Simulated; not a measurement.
# Stack of 1T-CrSe2 under Sc2CS2 MXene, unshifted in a perpendicular field, part 2 of 4

Aim: how the stack of 1T-CrSe2 under Sc2CS2 MXene, unshifted screens a field along its normal, and what the field does to its bands. A positive field points along +c.

Plane-wave DFT, PBE-D3(BJ), built-in PAW (the session's first sound run).

So far. Step 2 (Relaxing the slab): The lattice constant a goes from 3.218 to 3.581 Å.

In doubt: Bader basins on short bonds can need a finer grid (step 3), which would bear on Bader charges.

## Step 3: Single point, field 0

A sawtooth potential applies the field, turning back in the middle of the vacuum. With the dipole correction the typed value is the field outside the slab. The induced dipole is small, so the SCF threshold is tight.

The cell differs from the one that the last finished run ended in (c 55.835 → 28.322 Å).

input.yaml

```yaml
crystal:
  lattice:
    - [3.580918176, 0.0, 0.0]
    - [-1.790459088, 3.1011661093, 0.0]
    - [0.0, 0.0, 28.3223435103]
  atoms:
    - { symbol: Se, position: [0.6666666667, 0.3333333333, 0.3177703143], spin: -0.07 }
    - { symbol: Cr, position: [0.0, 0.0, 0.3663590674], spin: 2.61 }
    - { symbol: Se, position: [0.3333333333, 0.6666666667, 0.413683846], spin: -0.03 }
    - { symbol: S, position: [0.3333333333, 0.6666666667, 0.4933851746], spin: 0.01 }
    - { symbol: Sc, position: [0.6666666667, 0.3333333333, 0.5474840122], spin: -0.01 }
    - { symbol: C, position: [0.0, 0.0, 0.5854427818], spin: -0.01 }
    - { symbol: Sc, position: [0.3333333333, 0.6666666667, 0.6340667431] }
    - { symbol: S, position: [0.6666666667, 0.3333333333, 0.6822296857], spin: -0.02 }
magnetization:
  spin_polarized: true
kpoints:
  mp_grid: { grid: [18, 18, 1] }
  band_path:
    path: [[0, 0, 0], [0.5, 0, 0], [0.33333333, 0.33333333, 0], [0, 0, 0]]
    npoints: 16
hamiltonian:
  xc: pbe
  dispersion: d3bj
scf:
  occupations: { method: fermi_dirac, width: 0.05 }
  convergence: { dr2_threshold: 1.0e-10 }
efield:
  axis: 3
  dipole_correction: true
  ramp_position: 0.97
  ramp_width: 0.06
  amplitude: 0
output:
  dos: { projected: true, e_range: [-6, 5] }
  bader: true
  write_potential: true
  write_density: true
  volumetric_format: npy
  elf: true
```

On the command line:

```
$ dft run input.yaml --threads 4 --pin off --max-ram 12288MiB --backend cpu --events-out ev --progress --plain --runs-dir out
```

Numbers of over 12 decimals in the logs are rounded to 6 here.

The program printed:

```text
[...]
Crystal: 8 atoms, lattice volume = 314.520 Å³
Basis set: ecut = 420 eV, 6041 PW (Γ)
Bands: 53, of which v1, the nominal top of the filled ones, is band 42 counted from 1 (41 counted from 0)
Symmetry: 6 space group operations
k-points: 37 of 324 (time reversal used)
[...]
Starting moments: Σ|m| = 2.76 μB on 7 of 8 sites
[...]
SCF iter   1: F=—  HF=-20645.580182 eV  |F-HF|=—  |Δ(HF+E_count)|=         —  Δρ=3.64e-2 (↑3.64e-2 ↓2.72e-2)  dr2=7.75e1  dr2_m=1.32e-1  M=1.864 μB ∫|m|=2.690 μB  β_m=1.00  ethr=3.10e-3  p=0.000 e·Å  D=1.54e-6 V/Å  ΔV_dip=-0.00 eV  dr2_dipole=2.31e1  V_vac-E_F(+/−)=6.29/6.29 eV  ⟨swp⟩=8.2  Hψ=15384  notcnv=0
[...]
efield: sawtooth ramp at fractional position 0.9700 (set: `efield.ramp_position`, or a place that a band, a saddle search or an elastic batch's reference lends), width 0.0600; the density the first Hamiltonian is built on has a dipole p = 0.000 e·Å; the dipole correction subtracts the counter field D = 1.54e-6 V/Å, which shifts the + side's vacuum level by -0.00 eV against the − side's; the planar-averaged density in the ramp window peaks in size at 6.9e-6 e/Å³
[...]
SCF iter   2: F=—  HF=-20648.555867 eV  |F-HF|=—  |Δ(HF+E_count)|=    2.98e0  Δρ=2.08e-2 (↑1.10e-2 ↓2.08e-2)  dr2=3.39e1  dr2_m=1.43e-1  M=2.149 μB ∫|m|=3.049 μB  β_m=0.42  ethr=3.10e-3  p=-0.001 e·Å  D=-6.68e-4 V/Å  ΔV_dip=0.02 eV  dr2_dipole=1.21e1  V_vac-E_F(+/−)=6.03/6.01 eV  ⟨swp⟩=3.0  Hψ=8121  notcnv=0  defer=174
density mixer auto → msr1: a metal under ldos (density of states about μ 0.87 of a free-electron gas's, 60 screened modes)
SCF iter   3: F=—  HF=-20650.350438 eV  |F-HF|=—  |Δ(HF+E_count)|=    1.79e0  Δρ=1.41e-2 (↑1.39e-2 ↓1.41e-2)  dr2=3.34e-1  dr2_m=4.92e-1  M=2.807 μB ∫|m|=3.372 μB  β_m=0.53  ethr=3.10e-3  p=-0.087 e·Å  D=-4.98e-2 V/Å  ΔV_dip=1.41 eV  dr2_dipole=1.45e-2  V_vac-E_F(+/−)=6.64/5.23 eV  ⟨swp⟩=3.3  Hψ=6830  notcnv=0  defer=260
[...]
SCF iter  17: F=-20650.484145 eV  HF=-20650.484145 eV  |F-HF|=8.73e-11  |Δ(HF+E_count)|=  1.31e-10  Δρ=4.20e-8 (↑3.59e-8 ↓4.20e-8)  dr2=3.59e-11  dr2_m=1.63e-12  M=2.794 μB ∫|m|=3.269 μB  ethr=1.00e-12  p=-0.080 e·Å  D=-4.59e-2 V/Å  ΔV_dip=1.30 eV  dr2_dipole=3.30e-12  V_vac-E_F(+/−)=6.74/5.44 eV  ⟨swp⟩=13.4  Hψ=18131  notcnv=0
[...]
SCF 1 converged in 17 iterations: F = -20650.484145 eV  dr2 = 3.59e-11
[...]
NSCF: frozen V_eff on 49 k-points
efield: sawtooth ramp at fractional position 0.9700 (kept from the solve that this one continues, or follows in the run), width 0.0600; the density the first Hamiltonian is built on has a dipole p = -0.080 e·Å; the dipole correction subtracts the counter field D = -4.59e-2 V/Å, which shifts the + side's vacuum level by +1.30 eV against the − side's; the planar-averaged density in the ramp window peaks in size at 7.8e-6 e/Å³
SCF converged after 17 iterations
Magnetization: 2.7942 μB (43.3971 up, 40.6029 down)
Absolute magnetization: 3.2628 μB (∫|ρ↑−ρ↓|, with the PAW one-centre terms)
[...]
Per-site moments (μB) at R_I (Å): [(-0.069850, 1.024472), (2.605881, 1.016363), (-0.029381, 0.931148), (0.00786015, 0.931148), (-0.00646626, 0.961233), (-0.0078426, 0.961233), (0.00149417, 1.021723), (-0.012619, 1.021723)]
Free energy (F): -20650.484145 eV
[...]
Internal energy: -20650.450303 eV  (E = F + TS)
E sigma→0 (E₀):  -20650.467224 eV
Entropy (-TS):   -0.033843 eV (-4.230 meV/atom)
Fermi energy:    0.970271 eV
Dipole field:    D = -0.045861 V/Å  (p = -0.079713 e·Å, saw-weighted, corrected)
Work function:   Φ+ = 6.7360 eV   Φ− = 5.4371 eV
Levels:          The Fermi level and band energies are counted from a zero that moves with the ramp; work functions are not
[...]
--- Band table (eV; the first three rows and the last of 74) ---
  k-point 0 ↑: bands = [... 38 lower, 0.1909, 0.8138, 0.8589, 0.8589, 1.6773, 1.6773, 2.9265, 3.4595, ... 7 higher]
  k-point 1 ↑: bands = [... 38 lower, 0.1634, 0.6678, 0.8684, 1.0101, 1.4780, 1.6116, 2.9420, 3.3320, ... 7 higher]
  k-point 2 ↑: bands = [... 38 lower, 0.0508, 0.6077, 0.8749, 1.0051, 1.1558, 1.4533, 2.8129, 3.0429, ... 7 higher]
  k-point 36 ↓: bands = [... 38 lower, -0.2610, 0.3214, 0.5727, 1.3573, 2.5051, 3.0929, 3.2593, 3.7297, ... 7 higher]
--- Bader charges: 8 sites ---
  site symbol  charge [e]  shift [e]    m [muB]
     0     Se     -0.6009     0.0009    -0.0245
     1     Cr      1.0771     0.0017     2.8113
     2     Se     -0.3576     0.0002     0.0370
     3      S     -0.7647     0.0012     0.0075
     4     Sc      1.6732     0.0005    -0.0095
     5      C     -1.7951     0.0004    -0.0119
     6     Sc      1.6992     0.0004     0.0020
     7      S     -0.9313     0.0003    -0.0178
  estimated error of the sums over rays = 7.2e-4 e
```

Elapsed: 2 min, on 4 threads of Arm Neoverse V1, shared host; peak memory 1.6 GiB; 7.7 min of CPU time.

This step gave:

```
energy at zero smearing        : -20650.4672 eV
total moment                   : 2.794 μB
site moments                   : -0.06985, 2.606, -0.02938, 0.007860, -0.006466, -0.007843, 0.001494, -0.01262 μB
work function, upper face      : 6.736 eV
work function, lower face      : 5.437 eV
dipole along the normal        : -0.07971 e·Å
step between the vacuum levels : 1.299 eV
```

Running mean over a fixed 2.5 Å (it still follows the layers) of the planar mean; the ramp of the sawtooth is left out. The electron's electrostatic potential energy less the Fermi level by z:

```
z (Å)  electron's electrostatic potential energy less the Fermi level (eV)
    4                                                                 5.44
    5                                                                 5.44
    6                                                                 5.40
    7                                                                 4.74
    8                                                                 1.56
    9                                                                -2.95
   10                                                                -6.23
   11                                                                -6.20
   12                                                                -2.98
   13                                                                -2.14
   14                                                                -3.35
   15                                                                -6.29
   16                                                                -6.09
   17                                                                -5.87
   18                                                                -5.56
   19                                                                -4.25
   20                                                                 1.07
   21                                                                 5.45
   22                                                                 6.68
   23                                                                 6.73
   24                                                                 6.74
   25                                                                 6.74
```

The density of states has structure finer than the step of the table below, so its rows give means over 0.2 eV, whole bins alone (the curve runs from -6 to 1.99 eV). Peaks (eV: height): total -3.55: 10.6, -2.36: 15.0, -2.31: 11.6, -2.00: 14.5, -1.89: 12.1, -1.01: 22.2, -0.40: 10.9; up -3.55: 9.16, -2.36: 12.0, -2.20: 6.41, -1.01: 14.0, -0.68: 7.13, -0.49: 7.43, -0.35: 6.39; down -2.17: 7.22, -2.00: 9.00, -1.89: 9.49, -1.09: 8.09, -1.01: 8.19, -0.40: 7.48, 1.94: 8.11.

The density of states by energy, zero at the Fermi level; means over each step; values in states/eV a cell:

```
energy (eV)  total     up   down
       -5.8   5.03   1.93   3.10
       -5.6   4.13   1.91   2.23
       -5.4   1.82  0.635   1.18
       -5.2  0.992  0.422  0.570
       -5.0  0.826  0.438  0.387
       -4.8  0.877  0.470  0.406
       -4.6  0.962  0.538  0.424
       -4.4   1.63   1.15  0.477
       -4.2   2.50   1.35   1.15
       -4.0   3.38   2.15   1.23
       -3.8   4.25   2.05   2.20
       -3.6   6.37   4.67   1.71
       -3.4   4.38   1.53   2.84
       -3.2   4.16   1.68   2.48
       -3.0   5.09   1.94   3.15
       -2.8   4.49   2.81   1.69
       -2.6   5.78   3.74   2.03
       -2.4   8.09   5.05   3.04
       -2.2   8.79   4.18   4.62
       -2.0   10.7   4.22   6.51
       -1.8   5.93   2.62   3.31
       -1.6   4.11   1.60   2.50
       -1.4   4.75   2.95   1.80
       -1.2   7.98   4.10   3.88
       -1.0   13.3   8.53   4.72
       -0.8   4.61   3.02   1.59
       -0.6   6.63   3.96   2.67
       -0.4   7.73   4.77   2.97
       -0.2   6.41   3.81   2.60
        0.0   4.28   2.06   2.22
        0.2   2.00   1.37  0.623
        0.4   3.81   1.35   2.46
        0.6   2.67   1.64   1.03
        0.8   1.37  0.760  0.610
        1.0   1.44  0.521  0.919
        1.2   1.68  0.390   1.29
        1.4   2.70  0.532   2.17
        1.6   4.39   1.95   2.44
        1.8   4.24   2.87   1.37
```

Projected DOS per atom over height of the atomic layer and energy from the Fermi level. Layers: Se Cr Se S Sc C Sc S from below.

Ten even steps from '_' (0.00 states/eV) to '@' (3.04 states/eV), each cell a mean:
```
..%%..__::__..__
..**..__________
__::____________
__::__..________
__::....__..____
________..--__--
..--..__::##..--
..++____..==..::
::**....::++==@@
::--..____....--
==--..==......--
++--..==::--::##
----..--......==
--::..::__....::
::::::--________
==--====________
--..::::________
..__....________
____..__________
____..__________
____==::________
....**++________
```
Columns: height of the atomic layer (Å) from 9 to 19.3 (not evenly spaced); rows upwards: energy from the Fermi level (eV) from -5.96 to 1.96.

Projected DOS per atom, spin up over height of the atomic layer and energy from the Fermi level. Layers: Se Cr Se S Sc C Sc S from below.

Ten even steps from '0' (0.00 states/eV) to '9' (1.96 states/eV), each cell a mean:
```
12101010
12100000
00000000
01000000
01010000
11101202
25102613
17000312
29001437
14000113
13031102
33141215
34131113
32010002
11020000
35430000
32120000
11110000
00100000
00100000
00210000
11540000
```
Columns: height of the atomic layer (Å) from 9 to 19.3 (not evenly spaced); rows upwards: energy from the Fermi level (eV) from -5.96 to 1.96.

Projected DOS per atom, spin down over height of the atomic layer and energy from the Fermi level. Layers: Se Cr Se S Sc C Sc S from below.

Ten even steps from '0' (0.00 states/eV) to '9' (2.02 states/eV), each cell a mean:
```
09001010
08100000
03000000
01000000
02110000
00001203
00001512
00001312
10001437
10110002
62141102
42131215
20010113
21120012
21330000
31120000
20120000
00100000
00100000
00100000
00420000
11440000
```
Columns: height of the atomic layer (Å) from 9 to 19.3 (not evenly spaced); rows upwards: energy from the Fermi level (eV) from -5.96 to 1.96.

Deep bands are left out, so band numbers here count from the lowest band kept and differ from the log's. Electronic bands along the path, in eV, zero at the Fermi level; # counts the bands kept:

```
  point  up #14  up #15  up #16  up #17  down #11  down #12  down #13  down #14
      Γ   -0.11   -0.11    0.71    0.71     -0.11     -0.11      0.71      0.71
halfway   -0.40   -0.28    0.01    0.08     -1.02     -0.88     -0.09     -0.02
      M   -1.00   -0.82   -0.51   -0.28     -1.03     -1.01     -0.55     -0.27
halfway   -0.95   -0.66   -0.56   -0.38     -1.43     -1.12     -0.62     -0.42
      K   -0.99   -0.66   -0.49   -0.36     -1.67     -1.23     -0.65     -0.40
halfway   -0.56   -0.50   -0.22    0.09     -1.13     -1.07     -0.49      0.00
      Γ   -0.11   -0.11    0.71    0.71     -0.11     -0.11      0.71      0.71
```

Spin density in the ca plane at fractional y = 0.333, with atoms of Se and Sc and S within 0.2 Å of it.

Ten even steps from '0' (-0.03 e/Å³) to '9' (0.13 e/Å³), each cell a mean:
```
11111111111111111110001233211111111111111111
11111111111111112221000112111111111111111111
11111111111111112233320011111111111111111111
11111111111111112232210011111111111111111111
11111111111111111221000122211111111111111111
11111111111111111111012454211111111111111111
11111111111111111111124785321111111111111111
11111111111111111111125995221111111111111111
11111111111111111111123565321111111111111111
```
Columns run along c (16.0 Å, from fractional 0.06 to 0.62 of the cell), rows up along a (3.6 Å). Atoms in or near the plane, at fractional coordinates: Se at (0.32, 0.67), Sc at (0.55, 0.67).

ELF in the ca plane at fractional y = 0.333, with atoms of Se and Sc and S within 0.2 Å of it. It is the smooth field of the valence electrons, not physical close to the nuclei.

Ten even steps from '0' (0.00) to '9' (0.88), each cell a mean:
```
88888631245421146521331243113799997520000000
99768752111100012116876111137987899741000000
98325752000000000037328301258830499852000000
98536752000000000027558301248863699752000000
99888742123210124214774122126899998631000000
67887521367631268741112453101589875310000000
12333211489852479973136874100123321000000000
01122111489853479973247884110011100000000000
45665311478742379862114774100256653100000000
```
Columns run along c (16.0 Å, from fractional 0.28 to 0.85 of the cell), rows up along a (3.6 Å). Atoms in or near the plane, at fractional coordinates: Se at (0.32, 0.67), Sc at (0.55, 0.67), S at (0.68, 0.67).

Valence density in the ca plane at fractional y = 0.333, with atoms of Se and Sc and S within 0.2 Å of it. It is the smooth field of the valence electrons, not physical close to the nuclei.

Values in e/Å³, 5 rows by 16 columns, each cell a mean:
```
 0  0  0  1  2  0  0  0  0  0  1  1  0  0  1  0
 0  0  0  2 18  0  0  0  0  0  5  3  0  0  1  1
 0  0  0  1  2  0  0  0  0  0  2  1  0  0  1  0
 0  0  0  0  0  0  0  0  0  0  0  0  0  0  0  0
 0  0  0  0  0  0  0  0  0  0  0  0  0  0  0  0
```
Columns run along c (16.0 Å, from fractional 0.17 to 0.74 of the cell), rows up along a (3.6 Å). Atoms in or near the plane, at fractional coordinates: Se at (0.32, 0.67), Sc at (0.55, 0.67), S at (0.68, 0.67).

The work function of the upper face is 6.74 eV.

## Step 4: Single point, field 0.05 V/Å

input.yaml: that of step 3 with these lines changed.

```diff
@@ -32,6 +32,4 @@
   ramp_width: 0.06
-  amplitude: 0
+  amplitude: 0.05
 output:
-  dos: { projected: true, e_range: [-6, 5] }
-  bader: true
   write_potential: true
@@ -39,2 +37 @@
   volumetric_format: npy
-  elf: true
```

The program printed:

```text
[...]
Crystal: 8 atoms, lattice volume = 314.520 Å³
Basis set: ecut = 420 eV, 6041 PW (Γ)
Bands: 53, of which v1, the nominal top of the filled ones, is band 42 counted from 1 (41 counted from 0)
Symmetry: 6 space group operations
k-points: 37 of 324 (time reversal used)
[...]
Starting moments: Σ|m| = 2.76 μB on 7 of 8 sites
[...]
k-point 0 ↑: bands = [... 38 lower, 0.1827, 0.8142, 0.8561, 0.8561, 1.6753, 1.6753, 2.9236, 3.4582, ... 7 higher]
  k-point 1 ↑: bands = [... 38 lower, 0.1564, 0.6654, 0.8657, 1.0094, 1.4760, 1.6097, 2.9392, 3.3283, ... 7 higher]
  k-point 2 ↑: bands = [... 38 lower, 0.0449, 0.6039, 0.8723, 1.0035, 1.1545, 1.4513, 2.8089, 3.0399, ... 7 higher]
  k-point 36 ↓: bands = [... 38 lower, -0.2606, 0.3231, 0.5712, 1.3549, 2.5022, 3.0895, 3.2564, 3.7263, ... 7 higher]
[key lines of the parts left out:]
SCF converged after 17 iterations
Magnetization: 2.7968 μB (43.3984 up, 40.6016 down)
Free energy (F): -20650.481109 eV
Fermi energy:    0.969599 eV
Dipole field:    D = -0.024013 V/Å  (p = -0.041738 e·Å, saw-weighted, corrected)
```

The job ended after 95 s (4 threads; peak memory 1.6 GiB).

The dipole is -0.0417 e·Å, 0.0380 e·Å from its value without field.

## Step 5: Single point, field -0.05 V/Å

input.yaml: that of step 4 with these lines changed.

```diff
@@ -32,3 +32,3 @@
   ramp_width: 0.06
-  amplitude: 0.05
+  amplitude: -0.05
 output:
```

The program printed:

```text
[...]
Crystal: 8 atoms, lattice volume = 314.520 Å³
Basis set: ecut = 420 eV, 6041 PW (Γ)
Bands: 53, of which v1, the nominal top of the filled ones, is band 42 counted from 1 (41 counted from 0)
Symmetry: 6 space group operations
k-points: 37 of 324 (time reversal used)
[...]
Starting moments: Σ|m| = 2.76 μB on 7 of 8 sites
[...]
k-point 0 ↑: bands = [... 38 lower, 0.1989, 0.8131, 0.8614, 0.8614, 1.6790, 1.6790, 2.9291, 3.4607, ... 7 higher]
  k-point 1 ↑: bands = [... 38 lower, 0.1703, 0.6700, 0.8709, 1.0107, 1.4800, 1.6134, 2.9447, 3.3355, ... 7 higher]
  k-point 2 ↑: bands = [... 38 lower, 0.0566, 0.6113, 0.8773, 1.0066, 1.1570, 1.4552, 2.8167, 3.0457, ... 7 higher]
  k-point 36 ↓: bands = [... 38 lower, -0.2614, 0.3195, 0.5741, 1.3596, 2.5077, 3.0960, 3.2621, 3.7329, ... 7 higher]
[key lines of the parts left out:]
SCF converged after 17 iterations
Magnetization: 2.7916 μB (43.3958 up, 40.6042 down)
Free energy (F): -20650.489081 eV
Fermi energy:    0.970814 eV
Dipole field:    D = -0.067708 V/Å  (p = -0.117686 e·Å, saw-weighted, corrected)
```

The job ended after 95 s (4 threads; peak memory 1.6 GiB).

The dipole is -0.118 e·Å, -0.0380 e·Å from its value without field.

## Step 6: Single point, field 0.1 V/Å

input.yaml: that of step 5 with these lines changed.

```diff
@@ -30,5 +30,5 @@
   dipole_correction: true
-  ramp_position: 0.97
-  ramp_width: 0.06
-  amplitude: -0.05
+  ramp_position: 0.9559
+  ramp_width: 0.083
+  amplitude: 0.1
 output:
```

The program printed:

```text
[...]
Crystal: 8 atoms, lattice volume = 314.520 Å³
Basis set: ecut = 420 eV, 6041 PW (Γ)
Bands: 53, of which v1, the nominal top of the filled ones, is band 42 counted from 1 (41 counted from 0)
Symmetry: 6 space group operations
k-points: 37 of 324 (time reversal used)
[...]
Starting moments: Σ|m| = 2.76 μB on 7 of 8 sites
[...]
k-point 0 ↑: bands = [... 38 lower, 0.1819, 0.8221, 0.8608, 0.8608, 1.6808, 1.6808, 2.9282, 3.4642, ... 7 higher]
  k-point 1 ↑: bands = [... 38 lower, 0.1566, 0.6704, 0.8704, 1.0161, 1.4813, 1.6151, 2.9437, 3.3320, ... 7 higher]
  k-point 2 ↑: bands = [... 38 lower, 0.0463, 0.6075, 0.8771, 1.0092, 1.1607, 1.4567, 2.8122, 3.0443, ... 7 higher]
  k-point 36 ↓: bands = [... 38 lower, -0.2528, 0.3322, 0.5771, 1.3598, 2.5067, 3.0935, 3.2608, 3.7302, ... 7 higher]
[key lines of the parts left out:]
SCF converged after 17 iterations
Magnetization: 2.7993 μB (43.3996 up, 40.6004 down)
Free energy (F): -20650.479971 eV
Fermi energy:    0.976324 eV
Dipole field:    D = -0.002163 V/Å  (p = -0.003760 e·Å, saw-weighted, corrected)
```

It took 94 s on 4 threads; peak memory 1.6 GiB.

The dipole is -0.00376 e·Å, 0.0760 e·Å from its value without field.

(Part 2 of 4 ends here.)

[Logs are printed without paths, hosts, clocks, repeated set-up lines and the standing remarks that a program may print on its own settings, such as how far it seeks lower states.]

[Hosts, paths, dates, database ids (printed as entryN), source tags and the programs' standing remarks are cut or masked in the printed files.]

[Maps of the electrostatic potential energy from the program leave out the sawtooth potential of an applied field or a dipole correction, so their vacuum need not be flat; planar profiles and work functions include it.]
